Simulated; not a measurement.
# HfSeS (2H monolayer (Janus)): G0W0 under other settings

A base run on HfSeS (2H monolayer (Janus)), then changed inputs.

Method: G0W0 on PBE, plane waves, PAW.

## (1) Starting point

The cell holds 3 atoms: 1 Hf, 1 S and 1 Se. Its edges and angles: a = 3.612 Å, b = 3.612 Å, c = 29.700 Å, α = 90.0°, β = 90.0°, γ = 120.0°. Vacuum lies along c.

Structure file:

```cif
data_structure
_symmetry_space_group_name_H-M 'P 1'
_symmetry_Int_Tables_number 1
_cell_length_a 3.6118
_cell_length_b 3.6118
_cell_length_c 29.7000
_cell_angle_alpha 90.000
_cell_angle_beta 90.000
_cell_angle_gamma 120.000
_cell_volume 335.53
loop_
_atom_site_label
_atom_site_type_symbol
_atom_site_fract_x
_atom_site_fract_y
_atom_site_fract_z
_atom_site_occupancy
Hf1 Hf 0.33333 0.66667 0.50392 1
S2 S 0.66667 0.33333 0.55456 1
Se3 Se 0.66667 0.33333 0.44544 1
```

The structure was relaxed with PBE. The runs that relaxed it are not among those shown. Spin-orbit coupling is left out unless a step names it. The default PAW set here is soft_2. Its files were made with PBE. The Coulomb interaction is cut off across the vacuum.

## (2) The base run: 6×6×1 mesh, 207 empty bands, screening to 42 eV

Now the one-shot GW correction: screening in the RPA, then the self-energy of the levels asked for.

File input.yaml:

```yaml
crystal:
  lattice:
    - [3.6118095784, 0.0, 0.0]
    - [-1.8059047892, 3.1279188485, 0.0]
    - [0.0, 0.0, 29.7]
  atoms:
    - { symbol: Hf, position: [0.3333333333, 0.6666666667, 0.5039189621] }
    - { symbol: S, position: [0.6666666667, 0.3333333333, 0.5545646135] }
    - { symbol: Se, position: [0.6666666667, 0.3333333333, 0.4454353865] }
  periodic: [true, true, false]
kpoints:
  mp_grid: { grid: [6, 6, 1] }
hamiltonian:
  xc: pbe
scf:
  occupations: { method: fixed }
gw:
  n_empty_bands: 207
  ecut_chi: 42.0
  qp_bands: [v2, c2]
  qp_kpoints: band_edges
  screening: { model: contour_deformation }
```

Command:

```bash
$ dft run input.yaml --threads 8 --pin off --max-ram 13824MiB --backend cpu --events-out ev --progress --plain --runs-dir out
```

Numbers of over 12 decimals in the logs are rounded to 6 here.

The program printed:

```text
Engine: dft, aarch64-unknown-linux-gnu
Pseudopotentials: kind: paw
Pseudopotential: Hf, paw, valence charge 26, recommended cutoff 420 eV (normal), Hf.paw
Pseudopotential: S, paw, valence charge 6, recommended cutoff 420 eV (normal), S.paw
Pseudopotential: Se, paw, valence charge 16, recommended cutoff 420 eV (normal), Se.paw
Functional definition: PBE
  parameter kappa = 0.804
  parameter beta = 0.066725
  exchange = pbe_x(kappa = kappa, mu = beta*pi^2/3)
  correlation = pbe_c(beta = beta)
Crystal: 3 atoms, lattice volume = 335.534 Å³
Basis set: ecut = 420 eV, 6435 PW (Γ)
Bands: 29, of which v1, the nominal top of the filled ones, is band 24 counted from 1 (23 counted from 0)
Symmetry: 6 space group operations
Space group: P3m1 (ITA 156), of the structure as read, at distance tolerance 6.9e-5 Å
k-points: 7 of 36 (time reversal used)
Non-local potential: Hf, projectors of the file, l = 0: 3, l = 1: 2, l = 2: 2, l = 3: 3
Non-local potential: S, projectors of the file, l = 0: 2, l = 1: 2, l = 2: 2
Non-local potential: Se, projectors of the file, l = 0: 2, l = 1: 2, l = 2: 3, l = 3: 1
PAW form: soft (Blöchl's): semilocal exchange-correlation on the pseudo side does not see the compensation charge
PAW one-centre angular grid: Hf, 590 points (default); XC on 64 Gauss nodes
PAW one-centre angular grid: S, 110 points (default); XC on 64 Gauss nodes
PAW one-centre angular grid: Se, 590 points (default); XC on 64 Gauss nodes
Initial density: superposition of atomic densities (neutral atoms: chi_scale 0, normalization atom), corrected by the library's trained network
Initial wavefunctions: pseudopotential atomic-orbital guess
Functional: x = pbe(κ = 0.804, μ = 0.219515), c = pbe(β = 0.066725)
SCF iter   1: F=—  HF=-22096.283075 eV  |F-HF|=—  |Δ(HF+E_count)|=         —  Δρ=1.83e-3  dr2=3.60e-2  ethr=1.77e-3  ⟨swp⟩=6.9  Hψ=905  notcnv=0  defer=19
preconditioner: auto → Resta (q_TF=auto, 1.973 Å⁻¹)  ε∞=1.9  [insulator: Δε(μ)=1.062 eV  Ē_g=11.851 eV  n_scr=18 (ndim 8)  ℏωp=11.1 eV  f_vac=0.773  ε∞_Penn≈1.9  vacuum switching on, ρ_ref=1.0e-2 e/Å³]
SCF iter   2: F=—  HF=-22096.299213 eV  |F-HF|=—  |Δ(HF+E_count)|=   1.61e-2  Δρ=2.06e-3  dr2=1.25e-1  ethr=7.50e-5  ⟨swp⟩=4.4  Hψ=554  notcnv=0  defer=21
SCF iter   3: F=—  HF=-22096.288679 eV  |F-HF|=—  |Δ(HF+E_count)|=   1.05e-2  Δρ=8.11e-4  dr2=3.57e-3  ethr=7.50e-5  ⟨swp⟩=3.9  Hψ=294  notcnv=0  defer=21
SCF iter   4: F=—  HF=-22096.290540 eV  |F-HF|=—  |Δ(HF+E_count)|=   1.86e-3  Δρ=4.24e-4  dr2=2.48e-3  ethr=7.44e-6  ⟨swp⟩=4.1  Hψ=445  notcnv=0  defer=21
SCF iter   5: F=—  HF=-22096.290193 eV  |F-HF|=—  |Δ(HF+E_count)|=   3.47e-4  Δρ=1.00e-4  dr2=5.10e-5  ethr=5.17e-6  ⟨swp⟩=2.1  Hψ=254  notcnv=0  defer=20
[...]
E_nonlocal   = -1811.718031
  E_hartree    = 59650.279232
  E_xc         = -500.795679
  E_vxc        = -451.011792  (∫ρ·V_xc dr)
  E_paw        = -9437.842944  (= ΣΔE_a)
  E_vpaw       = 1640.084629  (= ΣTr[D̂ρ^β])
  E_aug_tail   = -0.000572  (compensation charges beyond the density's cutoff)
  E_ewald      = 49994.047040
  E_smearing   = -0.000000  (= −TS)
  E_closure    = 0.000000  (closes the sum)
  Σ components = -22096.290201   (vs F -22096.290201, Δ=0.00e0)
--- Band table (eV; the first three rows and the last of 7) ---
  k-point 0: bands = [... 20 lower, -8.1648, -6.9621, -6.5834, -6.5834, -3.9806, -2.4678, -2.4678, -2.3294, ... 1 higher]
  k-point 1: bands = [... 20 lower, -8.0903, -7.6682, -6.8755, -6.6886, -4.5703, -2.6708, -2.5048, -2.2705, ... 1 higher]
  k-point 2: bands = [... 20 lower, -8.9345, -8.2384, -6.9845, -6.8511, -5.4883, -2.3700, -2.2664, -1.6840, ... 1 higher]
  k-point 6: bands = [... 20 lower, -9.1564, -8.9635, -8.1813, -7.0396, -4.7235, -3.2629, -1.2035, -1.0671, ... 1 higher]
--- G₀W₀: contour deformation, 7 samples at zero and on the imaginary axis and 2 off it, 36 q-points, 207 empty bands' worth ---
  eigenvalues of the whole cell's RPA ε∞ on this k-mesh (on a slab, of 1 + 4πα/V) = 1.1707, 3.1734, 3.1734; static W/v taken at q = 0 is 0.518478
  bands read: the sum over 231 bands ends inside a degenerate multiplet in 1 slot, whose members it reads at an even weight; the widest, k=0: bands 231 to 232 (counted from 1) at 1/2 each
  gw.qp_kpoints: band_edges: 7 of 7 stored k-points solved, in 1 pass; an edge of the gap read off the rows below is read off those points alone
  `?` marks the rows in doubt; gw_qp.tsv's column doubts and the gw_qp event give each row's grounds
    ik  band        ε_KS         Σx   Σc(E_QP)       V_xc       Z   E_QP_lin       E_QP  E_QP is
     0    23     -6.5834   -17.8530     1.6487   -16.0014  0.7110    -6.7887    -6.7863  root
     0    24     -6.5834   -17.8530     1.6487   -16.0014  0.7110    -6.7887    -6.7863  root
     0    25     -3.9806    -9.8695    -4.3595   -14.9804  0.6913    -3.1835    -3.2292  root
     0    26     -2.4678   -11.7827    -3.8143   -16.4919  0.7309    -1.4649    -1.5730  root ?
     1    23     -6.8755   -17.6428     1.7527   -15.6467  0.7045    -7.1228    -7.1189  root
     1    24     -6.6886   -17.3434     2.2589   -14.7002  0.7046    -7.0833    -7.0729  root
     1    25     -4.5703   -10.1099    -4.1675   -15.0069  0.6932    -3.7872    -3.8408  root
     1    26     -2.6708   -10.5338    -3.9172   -15.2897  0.7214    -1.7651    -1.8321  root
     2    23     -6.9845   -17.7134     1.9803   -15.4391  0.7022    -7.2845    -7.2784  root
[...]
2    26     -2.3700   -11.4868    -4.8286   -17.2322  0.7049    -1.3454    -1.4533  root ?
[...]
3    26     -2.0471   -11.9956    -5.2804   -18.2121  0.6890    -0.9911    -1.1110  root ?
[...]
5    26     -2.4416   -10.8197    -5.0704   -16.7661  0.7180    -1.4553    -1.5657  root ?
     6    23     -8.1813   -17.4238     2.8038   -14.2003  0.6561    -8.5845    -8.6010  root
     6    24     -7.0396   -18.1124     2.4473   -15.3321  0.6890    -7.3812    -7.3727  root
     6    25     -4.7235   -10.1860    -4.1617   -15.0614  0.6980    -3.9566    -4.0098  root
     6    26     -3.2629   -10.0416    -4.9705   -15.8828  0.7648    -2.2978    -2.3921  root
[key lines of the parts left out:]
SCF converged after 9 iterations
Free energy (F): -22096.290201 eV
Fermi energy:    -6.583422 eV
```

Wall time 39 s (8 threads of Arm Neoverse V1, shared host); peak memory 3.1 GiB; 4.8 min of CPU time.

The column dr2 measures how far the density is from self-consistency, as an energy; F and HF (Harris–Foulkes) agree once it is small.

This step gave:

- bands summed: 231
- plane waves in the screening matrix: 181
- q-points in the mesh: 36
- G0W0 gap on the mesh: 1.802 eV
- k of the valence top: 0, 0, 0
- k of the conduction bottom: 0, -0.5, 0
- starting gap on the mesh: 1.015 eV
- Z at the valence top: 0.7110
- Z at the conduction bottom: 0.7205
- least direct G0W0 gap on the computed points: 2.242 eV

The gap on the mesh goes from 1.02 eV to 1.80 eV, a correction of +0.79 eV. Between the two edge states, bare exchange in place of the xc potential would open the gap by 5.90 eV, and correlation takes back 5.11 eV.

## (3) Variant: frequency model

Edit input.yaml of step 2 so:

```diff
@@ -21,2 +21,2 @@
   qp_kpoints: band_edges
-  screening: { model: contour_deformation }
+  screening: { model: godby_needs }
```

The program printed:

```text
[...]
Crystal: 3 atoms, lattice volume = 335.534 Å³
Basis set: ecut = 420 eV, 6435 PW (Γ)
Bands: 29, of which v1, the nominal top of the filled ones, is band 24 counted from 1 (23 counted from 0)
[... 1 set-up line as in the run before ...]
[...]
k-points: 7 of 36 (time reversal used)
[...]
SCF iter   1: F=—  HF=-22096.283075 eV  |F-HF|=—  |Δ(HF+E_count)|=         —  Δρ=1.83e-3  dr2=3.60e-2  ethr=1.77e-3  ⟨swp⟩=6.9  Hψ=905  notcnv=0  defer=19
[...]
SCF iter   9: F=-22096.290201 eV  HF=-22096.290201 eV  |F-HF|=6.40e-8  |Δ(HF+E_count)|=   4.13e-8  Δρ=3.39e-6  dr2=7.43e-8  ethr=2.08e-10  ⟨swp⟩=17.9  Hψ=1131  notcnv=0
SCF 1 converged in 9 iterations: F = -22096.290201 eV  dr2 = 7.43e-8
[...]
NSCF: frozen V_eff on 7 k-points
G₀W₀ screening: q 1/7
[... further progress lines ...]
SCF converged after 9 iterations
Free energy (F): -22096.290201 eV
[...]
Internal energy: -22096.290201 eV  (E = F + TS)
E sigma→0 (E₀):  -22096.290201 eV
Fermi energy:    -6.583422 eV
[...]
--- Band table (eV; the first three rows and the last of 7) ---
  k-point 0: bands = [... 20 lower, -8.1648, -6.9621, -6.5834, -6.5834, -3.9806, -2.4678, -2.4678, -2.3294, ... 1 higher]
  k-point 1: bands = [... 20 lower, -8.0903, -7.6682, -6.8755, -6.6886, -4.5703, -2.6708, -2.5048, -2.2705, ... 1 higher]
  k-point 2: bands = [... 20 lower, -8.9345, -8.2384, -6.9845, -6.8511, -5.4883, -2.3700, -2.2664, -1.6840, ... 1 higher]
  k-point 6: bands = [... 20 lower, -9.1564, -8.9635, -8.1813, -7.0396, -4.7235, -3.2629, -1.2035, -1.0671, ... 1 higher]
--- G₀W₀: ω_p = 38.3214 eV, 36 q-points, 207 empty bands' worth ---
[...]
GN-PPA: 611062/1548061 pairs with Re ω̃² < 0 across q-mesh
[...]
0    23     -6.5834   -17.8530     1.5916   -16.0014  0.7899    -6.8439    -6.8434  root
     0    24     -6.5834   -17.8530     1.5916   -16.0014  0.7899    -6.8439    -6.8434  root
     0    25     -3.9806    -9.8695    -4.2288   -14.9804  0.7954    -3.0914    -3.0985  root
     0    26     -2.4678   -11.7827    -3.6568   -16.4919  0.7968    -1.4062    -1.4153  root
     1    23     -6.8755   -17.6428     1.6735   -15.6467  0.7887    -7.1990    -7.1981  root
     1    24     -6.6886   -17.3434     2.1793   -14.7002  0.7881    -7.1542    -7.1524  root
     1    25     -4.5703   -10.1099    -4.0571   -15.0069  0.7943    -3.7243    -3.7304  root
     1    26     -2.6708   -10.5338    -3.8034   -15.2897  0.8029    -1.7106    -1.7183  root
[...]
6    23     -8.1813   -17.4238     2.6471   -14.2003  0.7781    -8.7609    -8.7577  root
     6    24     -7.0396   -18.1124     2.3531   -15.3321  0.7827    -7.4685    -7.4669  root
     6    25     -4.7235   -10.1860    -4.0658   -15.0614  0.7952    -3.9081    -3.9139  root
     6    26     -3.2629   -10.0416    -4.8851   -15.8828  0.7939    -2.2980    -2.3069  root
```

It took 36 s on 8 threads; peak memory 3 GiB; 4.6 min of CPU time.

The G0W0 gap on the mesh is 1.855 eV.

Against the base:

```
        setting                 base       variant
frequency model  contour deformation  plasmon pole
```

```
                                    quantity  variant   base
                    starting gap on the mesh    1.015  1.015
                        G0W0 gap on the mesh    1.855  1.802
least direct G0W0 gap on the computed points    2.306  2.242
                        Z at the valence top    0.790  0.711
                  Z at the conduction bottom    0.800  0.720
```

## (4) Results

| Item | Value |
| --- | --- |
| base | 1.80 eV, 39 s |
| frequency model | 1.86 eV, 36 s |

**Reading.** Frequency model: the gap moves by +0.05 eV. All runs here use a coarse mesh and modest cutoffs; they test settings and are not final values. The mesh in the plane is coarse for a sheet; gap and any exciton binding can still move on denser ones. The many-body steps are scalar-relativistic: spin-orbit coupling is not in them.

[Paths, hosts, dates, memory and timing lines, banners, echoed tables and standing remarks are left out of the program output.]

[Logs are printed without paths, hosts, clocks, repeated set-up lines and the standing remarks that a program may print on its own settings, such as how far it seeks lower states.]

[Runs of the session that timed out or met a known fault of the program may be left out.]

[Cells called generated may have been cut or substituted from an entry of the Crystallography Open Database or the Materials Project.]

[Hosts, paths, dates, database ids (printed as entryN), source tags and the programs' standing remarks are cut or masked in the printed files.]
